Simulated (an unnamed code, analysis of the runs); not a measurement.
# Scatterers in a linear Pt chain

Which defect blocks the current most, and in which spin?

Program: the unnamed code. Level of theory: DFT LDA, plane waves, PAW; relaxation of a chain's period, in the first sound run; inputs show where later runs differ. Results are calculated unless marked as measured.

Report form: the programs' logs are mostly left out.

In doubt: warnings of the run leave room for a lower electronic state (steps 4, 5), so energies may not be the lowest and differences between runs may mislead.

## Step 1: The starting structure

The cell holds 1 atom: 1 Pt. Its edges and angles: a = 7.500 Å, b = 7.500 Å, c = 2.530 Å, α = 90.0°, β = 90.0°, γ = 90.0°. Vacuum lies along a and b. The structure's axis is c.

## Step 2: Relaxation of atoms and period

Band widths follow the bond lengths, so the chain is relaxed first. The atoms and the third cell vector are free; the box across stays fixed as vacuum. Moments are seeded so that a magnetic state can form if it lies lower. A Fermi-Dirac smearing is set since the result may be a metal. The pressure printed is a third of the stress's trace over the whole box, vacuum included; only the stress along the axis is relaxed.

Input file input.yaml:

```yaml
crystal:
  lattice:
    - [7.5, 0.0, 0.0]
    - [0.0, 7.5, 0.0]
    - [0.0, 0.0, 2.5296]
  atoms:
    - { symbol: Pt, position: [0.5, 0.5, 0.0], spin: 0.6 }
magnetization:
  spin_polarized: true
kpoints:
  mp_grid: { grid: [1, 1, 32] }
scf:
  occupations: { method: fermi_dirac, width: 0.05 }
hamiltonian:
  xc: lda
relax:
  cell: { fix: [a, b, alpha, beta, gamma] }
  max_steps: 60
```

On the command line:

```bash
$ dft run input.yaml --threads 4 --pin off --max-ram 8192MiB --backend cpu --events-out ev --progress --plain --runs-dir out
```

Wall time 6.9 s (4 threads of Arm Neoverse V1, shared host); peak memory 0.38 GiB.

Relaxation path:

| step | energy less that of the first step (eV) | largest force component (eV/Å) | pressure (GPa) | volume (Å³) |
| --- | --- | --- | --- | --- |
| 1 | 0.0000 | 0.0000 | -2.61 | 142.29 |
| 2 | -0.2780 | 0.0000 | -1.65 | 135.35 |
| 3 | -0.3688 | 0.0000 | 0.35 | 128.42 |
| 4 | -0.3726 | 0.0000 | -0.18 | 129.85 |
| 5 | -0.3730 | 0.0000 | -0.07 | 129.54 |
| 6* | -0.3721 | 0.0000 | -0.07 | 129.54 |

Relaxation steps marked * repeat the geometry before them on a plane-wave basis chosen anew for their cell, so energy and pressure can jump there.

| cell as run | before | after | change |
| --- | --- | --- | --- |
| c (Å) | 2.530 | 2.303 | -9.0 % |

The relaxed structure:

```
Pt
1.0
     7.50000    0.00000    0.00000
     0.00000    7.50000    0.00000
     0.00000    0.00000    2.30293
Pt
1
Direct
  0.50000 0.50000 0.00000
```

This step gave:

- energy at zero smearing: -12241.6309 eV
- cell length along the wire: 2.303 Å

The cell's length comes to 2.303 Å with no moment.

## Step 3: The perfect wire

This step: DFT LDA, plane waves, PAW; channels and complex bands of a perfect chain (unnamed code).

At the relaxed period the Bloch states of the perfect chain are found at each energy: those that move forward count the open channels, and those that decay describe how a disturbance dies away inside the wire itself. An energy step of 0.035 eV is under the 0.039 eV that the program asks for its thermal average at 300 K.

Input file input.yaml:

```yaml
crystal:
  lattice:
    - [7.5, 0.0, 0.0]
    - [0.0, 7.5, 0.0]
    - [0.0, 0.0, 2.3029311018]
  atoms:
    - { symbol: Pt, position: [0.5, 0.5, 0.0] }
kpoints:
  mp_grid: { grid: [1, 1, 35] }
scf:
  occupations: { method: fermi_dirac, width: 0.05 }
hamiltonian:
  xc: lda
output:
  transmission:
    e_range: [-2, 2]
    de: 0.035
    kmesh: [1, 1]
    reduced_basis: true
    leads: [[0, 0]]
```

Elapsed: 7.5 s, on 4 threads; peak memory 0.41 GiB; 25 s of CPU time.

This step gave:

* energy at zero smearing: -12241.6373 eV
* channels at the energy nearest the Fermi level, one spin: 4
* conductance of the lead as this run defines it: 4.000 G₀
* band gap: 0 eV

Open channels of the lead, one spin against energy, zero at the Fermi level:

| energy (eV) | open channels of the lead, one spin |
| --- | --- |
| -2.00 | 3 |
| -1.90 | 4 |
| -1.79 | 4 |
| -1.69 | 6 |
| -1.58 | 6 |
| -1.48 | 6 |
| -1.37 | 6 |
| -1.23 | 6 |
| -1.12 | 6 |
| -1.02 | 6 |
| -0.92 | 6 |
| -0.81 | 6 |
| -0.70 | 6 |
| -0.60 | 6 |
| -0.49 | 6 |
| -0.39 | 4 |
| -0.28 | 4 |
| -0.18 | 4 |
| -0.07 | 4 |
| -0.01 | 4 |
| 0.07 | 4 |
| 0.17 | 4 |
| 0.28 | 4 |
| 0.38 | 4 |
| 0.48 | 3 |
| 0.59 | 3 |
| 0.69 | 3 |
| 0.80 | 3 |
| 0.91 | 3 |
| 1.01 | 3 |
| 1.11 | 1 |
| 1.22 | 1 |
| 1.36 | 1 |
| 1.47 | 1 |
| 1.57 | 1 |
| 1.68 | 1 |
| 1.78 | 1 |
| 1.89 | 1 |
| 1.99 | 1 |

The slowest values at each energy, most degenerate partners merged, listed up to 1.5 1/Å. Im kz of the slowest decaying states against energy, zero at the Fermi level:

| energy (eV) | decay 1 (Å⁻¹) | decay 2 (Å⁻¹) | decay 3 (Å⁻¹) | decay 4 (Å⁻¹) |
| --- | --- | --- | --- | --- |
| -2.000 | 0.0946 | 0.410 | 0.414 | 1.42 |
| -1.790 | 0.192 | 0.199 | 1.40 | 1.44 |
| -1.615 | 1.38 | 1.42 | - | - |
| -1.405 | 1.36 | 1.40 | - | - |
| -1.195 | 1.34 | 1.38 | - | - |
| -0.985 | 1.32 | 1.36 | - | - |
| -0.810 | 1.30 | 1.34 | 1.48 | - |
| -0.600 | 1.28 | 1.32 | 1.47 | - |
| -0.390 | 0.182 | 0.183 | 1.26 | 1.30 |
| -0.215 | 0.340 | 0.341 | 1.25 | 1.28 |
| -0.005 | 0.452 | 0.452 | 1.22 | 1.26 |
| 0.205 | 0.533 | 0.533 | 1.20 | 1.24 |
| 0.415 | 0.0177 | 0.596 | 0.596 | 1.18 |
| 0.590 | 0.174 | 0.640 | 0.640 | 1.16 |
| 0.800 | 0.254 | 0.685 | 0.685 | 1.14 |
| 1.010 | 0.312 | 0.723 | 0.724 | 1.12 |
| 1.185 | 0.0817 | 0.350 | 0.752 | 0.752 |
| 1.395 | 0.127 | 0.389 | 0.782 | 0.782 |
| 1.605 | 0.154 | 0.422 | 0.809 | 0.809 |
| 1.815 | 0.172 | 0.450 | 0.833 | 0.833 |

By hand: the program gives 5.5098 × 10^14 S/m² over the cell's cross-section of 56.25 Å² = 5.625 × 10^-19 m², so one cell conducts 3.099 × 10^-4 S. Divided by G0 = 2e²/h = 7.748 × 10^-5 S this is 4.00 G0, a resistance of 3.23 kΩ.

At the computed energy nearest the Fermi level there are 4 channels a spin, and the thermal average gives 4.00 G₀.

## Step 4: Relaxing the junction

This step: DFT LDA, plane waves, PAW; relaxation of a junction in a chain, ends held (unnamed code).

System of this step: linear Pt chain, two Pt replaced by Tc, 2 periods apart. The cell holds 13 atoms: 11 Pt and 2 Tc. Its edges and angles: a = 7.500 Å, b = 7.500 Å, c = 30.334 Å, α = 90.0°, β = 90.0°, γ = 90.0°. Regions: held atoms, 8 atoms (8 Pt); free atoms, 5 atoms (3 Pt and 2 Tc). Vacuum lies along a and b. The structure's axis is c.

5 atoms at the defect are free to relax, while 8 stay where the perfect chain has them, so that the ends still repeat as a lead.

Input file input.yaml:

```yaml
crystal:
  lattice:
    - [7.5, 0.0, 0.0]
    - [0.0, 7.5, 0.0]
    - [0.0, 0.0, 30.3341043228]
  atoms:
    - { symbol: Pt, position: [0.5, 0.5, 0.0] }
    - { symbol: Pt, position: [0.5, 0.5, 0.075918876] }
    - { symbol: Pt, position: [0.5, 0.5, 0.151837752] }
    - { symbol: Pt, position: [0.5, 0.5, 0.227756628] }
    - { symbol: Pt, position: [0.5, 0.5, 0.303675504] }
    - { symbol: Tc, position: [0.5, 0.5, 0.382858033], spin: 2.0 }
    - { symbol: Pt, position: [0.5, 0.5, 0.462040562] }
    - { symbol: Tc, position: [0.5, 0.5, 0.541223091], spin: 2.0 }
    - { symbol: Pt, position: [0.5, 0.5, 0.62040562] }
    - { symbol: Pt, position: [0.5, 0.5, 0.696324496] }
    - { symbol: Pt, position: [0.5, 0.5, 0.772243372] }
    - { symbol: Pt, position: [0.5, 0.5, 0.848162248] }
    - { symbol: Pt, position: [0.5, 0.5, 0.924081124] }
magnetization:
  spin_polarized: true
kpoints:
  mp_grid: { grid: [1, 1, 2] }
scf:
  occupations: { method: fermi_dirac, width: 0.05 }
hamiltonian:
  xc: lda
relax:
  constraints: [{ sites: [0, 1, 2, 3, 9, 10, 11, 12] }]
  f_tol: 0.03
  max_steps: 40
```

The job ended after 65 s (4 threads; peak memory 4.4 GiB; 4.1 min of CPU time).

The steps of the relaxation:

| step | energy less that of the first step (eV) | largest force component (eV/Å) |
| --- | --- | --- |
| 1 | 0.0000 | 2.6656 |
| 2 | -0.3203 | 0.0293 |
| 3 | -0.3204 | 0.0294 |

The run keeps the 16 symmetry operations that it works with, so distortions that break them were not tested.

The atoms that moved most (Å):

| atom | dx | dy | dz | length |
| --- | --- | --- | --- | --- |
| Pt9 | 0.000 | 0.000 | -0.120 | 0.120 |
| Pt5 | 0.000 | 0.000 | 0.120 | 0.120 |

This step gave:

```yaml
energy_at_zero_smearing: -145210.8844 eV
total_moment: 6.239 μB
absolute_moment: 7.650 μB
```

Site moment by atom:

| atom | site moment (μB) |
| --- | --- |
| Pt1 | 0.09 |
| Pt2 | 0.00 |
| Pt3 | -0.12 |
| Pt4 | -0.13 |
| Pt5 | 0.18 |
| Tc6 | 2.01 |
| Pt7 | 0.08 |
| Tc8 | 2.01 |
| Pt9 | 0.18 |
| Pt10 | -0.13 |
| Pt11 | -0.12 |
| Pt12 | 0.00 |
| Pt13 | 0.09 |

The largest force component on a free atom ends at 0.029 eV/Å, under the limit of 0.03. The first Tc ends nearest to Pt at 2.28 Å and Pt at 2.40 Å; its sphere holds +2.01 μB.

## Step 5: Transmission, cutoff 500 eV, k-mesh 1×1×4

This step: DFT LDA, plane waves, PAW; transmission of a junction in a chain (unnamed code).

The cell is now read as a scatterer between two semi-infinite leads, named by two sites one period apart. The scattering states in its self-consistent potential are matched to the leads' states at each energy. One point across is taken, as for a wire in vacuum.

Input file input.yaml:

```yaml
crystal:
  lattice:
    - [7.5, 0.0, 0.0]
    - [0.0, 7.5, 0.0]
    - [0.0, 0.0, 30.3341043228]
  atoms:
    - { symbol: Pt, position: [0.5, 0.5, 0.0] }
    - { symbol: Pt, position: [0.5, 0.5, 0.075918876] }
    - { symbol: Pt, position: [0.5, 0.5, 0.151837752] }
    - { symbol: Pt, position: [0.5, 0.5, 0.227756628] }
    - { symbol: Pt, position: [0.5, 0.5, 0.3076183686], spin: 0.18 }
    - { symbol: Tc, position: [0.5, 0.5, 0.3828299099], spin: 2.01 }
    - { symbol: Pt, position: [0.5, 0.5, 0.462040562], spin: 0.08 }
    - { symbol: Tc, position: [0.5, 0.5, 0.5412512141], spin: 2.01 }
    - { symbol: Pt, position: [0.5, 0.5, 0.6164627554], spin: 0.18 }
    - { symbol: Pt, position: [0.5, 0.5, 0.696324496] }
    - { symbol: Pt, position: [0.5, 0.5, 0.772243372] }
    - { symbol: Pt, position: [0.5, 0.5, 0.848162248] }
    - { symbol: Pt, position: [0.5, 0.5, 0.924081124] }
magnetization:
  spin_polarized: true
kpoints:
  mp_grid: { grid: [1, 1, 4] }
scf:
  occupations: { method: fermi_dirac, width: 0.05 }
hamiltonian:
  xc: lda
output:
  transmission:
    e_range: [-2, 2]
    de: 0.035
    kmesh: [1, 1]
    reduced_basis: true
    leads: [[12, 0]]
  dos: { projected: true, e_range: [-4, 3] }
  write_potential: true
  write_density: true
  volumetric_format: npy
  elf: true
```

Run time: 2.9 min. Hardware: 4 threads; peak memory 5.5 GiB.

Numbers from this step:

```yaml
energy_at_zero_smearing: -145210.8705 eV
total_moment: 5.685 μB
absolute_moment: 7.578 μB
transmission_at_the_energy_nearest_the_fermi_level_spin_up: 3.641
transmission_at_the_energy_nearest_the_fermi_level_spin_down: 1.753
channels_at_the_energy_nearest_the_fermi_level_spin_up: 4
channels_at_the_energy_nearest_the_fermi_level_spin_down: 4
step_of_the_lead_s_hamiltonian: 35.2 meV
conductance_of_the_junction: 2.699 G₀
```

Table of transmission by energy, zero at the Fermi level:

| energy (eV) | spin up | spin down |
| --- | --- | --- |
| -2.000 | 1.75 | 0.768 |
| -1.790 | 1.98 | 0.726 |
| -1.615 | 2.27 | 1.43 |
| -1.510 | 4.48 | 2.52 |
| -1.405 | 3.77 | 3.13 |
| -1.335 | 4.50 | 1.31 |
| -1.195 | 3.36 | 1.03 |
| -1.090 | 4.48 | 0.968 |
| -0.985 | 2.97 | 0.959 |
| -0.810 | 3.15 | 0.999 |
| -0.600 | 3.37 | 1.10 |
| -0.390 | 3.42 | 1.25 |
| -0.215 | 3.42 | 1.43 |
| -0.005 | 3.64 | 1.75 |
| 0.065 | 3.67 | 1.90 |
| 0.205 | 3.39 | 2.24 |
| 0.415 | 2.92 | 2.81 |
| 0.555 | 2.94 | 2.98 |
| 0.590 | 2.94 | 2.95 |
| 0.800 | 2.95 | 1.61 |
| 1.010 | 0.990 | 0.689 |
| 1.185 | 0.997 | 0.498 |
| 1.395 | 1.000 | 0.957 |
| 1.605 | 1.000 | 0.972 |
| 1.815 | 0.998 | 0.987 |

Open channels of the lead against energy, zero at the Fermi level:

| energy (eV) | spin up | spin down |
| --- | --- | --- |
| -2.000 | 4 | 3 |
| -1.790 | 4 | 4 |
| -1.615 | 6 | 6 |
| -1.405 | 6 | 6 |
| -1.195 | 6 | 6 |
| -0.985 | 6 | 6 |
| -0.810 | 6 | 6 |
| -0.600 | 6 | 6 |
| -0.390 | 4 | 4 |
| -0.215 | 4 | 4 |
| -0.005 | 4 | 4 |
| 0.205 | 4 | 4 |
| 0.415 | 3 | 3 |
| 0.590 | 3 | 3 |
| 0.800 | 3 | 3 |
| 1.010 | 1 | 3 |
| 1.185 | 1 | 1 |
| 1.395 | 1 | 1 |
| 1.605 | 1 | 1 |
| 1.815 | 1 | 1 |

Projected DOS an atom over height of the atomic layer and energy from the Fermi level. Layers: Pt Pt Pt Pt Pt Tc Pt Tc Pt Pt Pt Pt Pt (hydrogen named only where alone); broadened by a Gaussian of 0.15 eV, since few k-points sample the long cell.

Values in states/eV, 22 rows by 13 columns, each cell a mean:
```
0.18 0.18 0.22 0.29 0.54 1.77 0.74 1.77 0.54 0.29 0.22 0.18 0.18
0.54 0.41 0.50 0.54 0.49 1.55 0.60 1.55 0.49 0.54 0.50 0.41 0.54
1.12 1.00 0.98 0.89 0.75 1.78 0.54 1.78 0.75 0.89 0.98 1.00 1.12
1.14 1.09 1.07 0.95 0.95 3.51 0.67 3.51 0.95 0.95 1.07 1.09 1.14
1.46 1.36 1.35 1.18 1.13 5.56 0.73 5.56 1.13 1.18 1.35 1.36 1.46
1.20 1.49 1.47 1.44 0.88 2.72 0.75 2.72 0.88 1.44 1.47 1.49 1.20
1.03 1.75 1.86 1.74 0.68 1.48 0.62 1.48 0.68 1.74 1.86 1.75 1.03
2.33 2.66 3.31 3.55 0.89 1.20 0.34 1.20 0.89 3.55 3.31 2.66 2.33
3.96 3.18 3.64 5.69 1.37 1.13 0.56 1.13 1.37 5.69 3.64 3.18 3.96
3.83 3.29 2.66 4.81 1.91 1.60 1.73 1.60 1.91 4.81 2.66 3.29 3.83
3.46 2.62 3.75 3.01 3.48 1.99 4.05 1.99 3.48 3.01 3.75 2.62 3.46
3.36 3.31 4.14 3.00 6.06 1.62 7.63 1.62 6.06 3.00 4.14 3.31 3.36
4.42 5.72 3.90 4.01 5.68 1.54 5.85 1.54 5.68 4.01 3.90 5.72 4.42
3.30 3.63 2.08 2.48 2.61 2.61 1.76 2.61 2.61 2.48 2.08 3.63 3.30
0.94 0.93 0.72 0.76 1.92 3.64 1.95 3.64 1.92 0.76 0.72 0.93 0.94
0.78 0.66 0.90 0.63 1.47 1.33 1.88 1.33 1.47 0.63 0.90 0.66 0.78
0.71 0.66 0.75 0.69 1.08 0.41 1.77 0.41 1.08 0.69 0.75 0.66 0.71
0.72 0.72 0.72 0.79 1.22 0.45 2.49 0.45 1.22 0.79 0.72 0.72 0.72
0.77 0.52 0.89 0.67 1.01 0.59 1.62 0.59 1.01 0.67 0.89 0.52 0.77
0.93 0.55 1.16 0.77 1.21 0.80 1.54 0.80 1.21 0.77 1.16 0.55 0.93
0.84 0.82 0.88 0.86 1.89 0.96 1.39 0.96 1.89 0.86 0.88 0.82 0.84
1.04 0.88 1.00 1.24 2.26 1.11 1.17 1.11 2.26 1.24 1.00 0.88 1.04
```
Columns: height of the atomic layer (Å) from 0 to 28.0; rows upwards: energy from the Fermi level (eV) from -3.98 to 1.47.

Site moment by atom:

| atom | site moment (μB) |
| --- | --- |
| Pt1 | 0.06 |
| Pt2 | -0.05 |
| Pt3 | -0.16 |
| Pt4 | -0.14 |
| Pt5 | 0.15 |
| Tc6 | 1.95 |
| Pt7 | 0.05 |
| Tc8 | 1.95 |
| Pt9 | 0.15 |
| Pt10 | -0.14 |
| Pt11 | -0.16 |
| Pt12 | -0.05 |
| Pt13 | 0.06 |

Spin density in the ca plane at fractional y = 0.500, with atoms of Pt and Tc within 0.2 Å of it.

Ten even steps from '0' (-0.12 e/Å³) to '9' (0.81 e/Å³), each cell a mean:
```
11111111111111111111111111111111111111111111
11111111111111111111111111111111111111111111
11111111111111111111111111111111111111111111
11111111111111111111111111111111111111111111
11111111111111111111111111111111111111111111
11111111111111111111111111111111111111111111
11111111111111111111111122211111111112222111
11111111111111111111111246521111111123663111
11110010111010011112111269831111111125994111
01110000010000011111111377752111111136776211
11110000111000011112111368742111111125885211
11111010111111111111111259731111111124884111
11111111111111111111111134321111111112432111
11111111111111111111111112211111111111221111
11111111111111111111111111111111111111111111
11111111111111111111111111111111111111111111
11111111111111111111111111111111111111111111
11111111111111111111111111111111111111111111
11111111111111111111111111111111111111111111
11111111111111111111111111111111111111111111
```
Columns run along c (16.0 Å, from fractional 0.08 to 0.61 of the cell), rows up along a (7.5 Å). Atoms in or near the plane, at fractional coordinates: Pt at (0.15, 0.50), Pt at (0.23, 0.50), Pt at (0.31, 0.50), Tc at (0.38, 0.50), Pt at (0.46, 0.50), Tc at (0.54, 0.50).

Electrostatic potential energy in the ca plane at fractional y = 0.500, with atoms of Pt and Tc within 0.2 Å of it. With pseudopotentials it is smooth inside the atoms' cores, unlike the true potential.

Ten even steps from '0' (-83 eV) to '9' (4 eV), each cell a mean:
```
99999999999999999999999999999999999999999999
99999999999999999999999999999999999999999999
99999999999999999999999999999999999999999999
99999999999999999999999999999999999999999999
99999999999999999999999999999999999999999999
99999999999999999999999999999999999999999999
99999999999999999999999998899999999999889999
67998667898766899866789876689986678987667898
14785213687312588521268720158852136873004785
01673000475000377300047500027730005861001672
02674001586100378410158500038740015871002773
36887435788534788743578852478874358886336886
88999888999888999988899988889998889998888999
99999999999999999999999999999999999999999999
99999999999999999999999999999999999999999999
99999999999999999999999999999999999999999999
99999999999999999999999999999999999999999999
99999999999999999999999999999999999999999999
99999999999999999999999999999999999999999999
99999999999999999999999999999999999999999999
```
Columns run along c (16.0 Å, from fractional 0.08 to 0.61 of the cell; values clipped at the 3rd and 97th percentile), rows up along a (7.5 Å). Atoms in or near the plane, at fractional coordinates: Pt at (0.15, 0.50), Pt at (0.23, 0.50), Pt at (0.31, 0.50), Tc at (0.38, 0.50), Pt at (0.46, 0.50), Tc at (0.54, 0.50).

Valence density in the ca plane at fractional y = 0.500, with atoms of Pt and Tc within 0.2 Å of it. It is the smooth field of the valence electrons, not physical close to the nuclei.

Ten steps, logarithmic in the rise over the least value, from '0' (0 e/Å³) to '9' (11 e/Å³), each cell a mean:
```
00000000000000000000000000000000000000000000
00000000000000000000000000000000000000000000
00000000000000000000000000000000000000000000
00000000000000000000000000000000000000000000
00000000000000000000000000000000000000000000
10000111000111000011100000000011110000000001
32112232111232211223221122211122321112221112
64324565323565422456532345532245653224554334
87446898545798643689854578863468975347886446
98557999646999754799974688874579996458888557
98547998646899744799864688864479986457887557
76435776434677533577643467643357764335775335
43222443222344322244322233322234432222332223
11111111111111111111111111111111211111111111
00000000000000000000000000000000000000000000
00000000000000000000000000000000000000000000
00000000000000000000000000000000000000000000
00000000000000000000000000000000000000000000
00000000000000000000000000000000000000000000
00000000000000000000000000000000000000000000
```
Columns run along c (16.0 Å, from fractional 0.08 to 0.61 of the cell), rows up along a (7.5 Å). Atoms in or near the plane, at fractional coordinates: Pt at (0.15, 0.50), Pt at (0.23, 0.50), Pt at (0.31, 0.50), Tc at (0.38, 0.50), Pt at (0.46, 0.50), Tc at (0.54, 0.50).

By hand: the program gives 3.7180 × 10^14 S/m² over the cell's cross-section of 56.25 Å² = 5.625 × 10^-19 m², so one cell conducts 2.091 × 10^-4 S. Divided by G0 = 2e²/h = 7.748 × 10^-5 S this is 2.70 G0, a resistance of 4.78 kΩ.

The conductance is 2.70 G₀, with 4 spin-up and 4 spin-down channels open in the lead. The lead's Hamiltonian steps by 35.2 meV, which the program calls too much for a lead.

## Step 6: Landauer integrals

This step: Landauer integrals over the computed T(E), interpolated linearly between its energies (analysis of the runs above).

Conductance and thermopower are moments of T(E) over the thermal window; sliding the window along E stands for a gate that leaves T(E) rigid.

This step gave:

```yaml
conductance_at_300_k_interpolated_from_t_e: 2.699 G₀
thermopower_at_300_k: -3.567 μV/K
lorenz_number_over_l0: 0.9927
spin_polarisation_of_the_transmission: 34.81 %
```

T(E) held rigid; rough near sharp steps of T(E). The conductance at 300 K by shift of the leads' level:

| shift of the leads' level (eV) | conductance at 300 K (G₀) |
| --- | --- |
| -1.65 | 1.78 |
| -1.55 | 2.65 |
| -1.40 | 3.12 |
| -1.30 | 2.72 |
| -1.20 | 2.30 |
| -1.10 | 2.44 |
| -0.95 | 2.00 |
| -0.85 | 2.04 |
| -0.75 | 2.13 |
| -0.65 | 2.20 |
| -0.50 | 2.29 |
| -0.40 | 2.33 |
| -0.30 | 2.38 |
| -0.15 | 2.49 |
| -0.05 | 2.63 |
| 0.05 | 2.76 |
| 0.15 | 2.81 |
| 0.30 | 2.92 |
| 0.40 | 2.90 |
| 0.50 | 2.94 |
| 0.65 | 2.85 |
| 0.75 | 2.54 |
| 0.85 | 2.06 |
| 0.95 | 1.69 |
| 1.10 | 0.816 |
| 1.20 | 0.742 |
| 1.30 | 0.951 |
| 1.40 | 0.979 |
| 1.55 | 0.984 |
| 1.65 | 0.988 |

T(E) held rigid; rough near sharp steps of T(E). The thermopower at 300 K by shift of the leads' level:

| shift of the leads' level (eV) | thermopower at 300 K (μV/K) |
| --- | --- |
| -1.6 | -29.9 |
| -1.4 | 5.77 |
| -1.2 | 4.95 |
| -1.0 | 11.9 |
| -0.8 | -2.98 |
| -0.6 | -1.97 |
| -0.4 | -1.35 |
| -0.2 | -2.63 |
| 0.0 | -3.57 |
| 0.2 | -1.27 |
| 0.4 | 0.616 |
| 0.6 | 2.43 |
| 0.8 | 15.6 |
| 1.0 | 49.0 |
| 1.2 | -4.37 |
| 1.4 | -0.406 |
| 1.6 | -0.282 |

The two levels move by half the bias each and T(E) is held rigid. The current from the zero-bias T(E) by bias:

| bias (V) | current from the zero-bias T(E) (μA) |
| --- | --- |
| 0.000 | 0 |
| 0.100 | 20.9 |
| 0.200 | 41.7 |
| 0.300 | 62.3 |
| 0.400 | 82.8 |
| 0.500 | 103 |
| 0.600 | 124 |
| 0.700 | 144 |
| 0.800 | 165 |
| 0.900 | 185 |
| 1.000 | 205 |
| 1.100 | 225 |
| 1.200 | 245 |
| 1.300 | 265 |
| 1.400 | 284 |
| 1.500 | 303 |
| 1.600 | 320 |
| 1.700 | 337 |
| 1.800 | 352 |
| 1.900 | 367 |
| 2.000 | 381 |

By hand, Mott's formula: S = −(π²k²T/3e) d ln T/dE, and π²k²T/3e = 7.33 μV/K × eV at 300 K. The computed T is 5.17 at -0.075 eV and 5.57 at +0.065 eV (both spins added), so d ln T/dE ≈ 0.528 per eV and S ≈ -3.87 μV/K, against -3.57 from the integrals.

The thermopower is -3.57 μV/K. The Lorenz ratio is 0.99, where the Wiedemann-Franz law gives 1. Moving the level by up to 0.1 eV either way gives -4.0 to -1.3 μV/K.

(Continued in part 2 of 2.)

[Logs are printed without paths, hosts, clocks, repeated set-up lines and the standing remarks that a program may print on its own settings, such as how far it seeks lower states.]

[Hosts, paths, dates, database ids (printed as entryN), source tags and the programs' standing remarks are cut or masked in the printed files.]
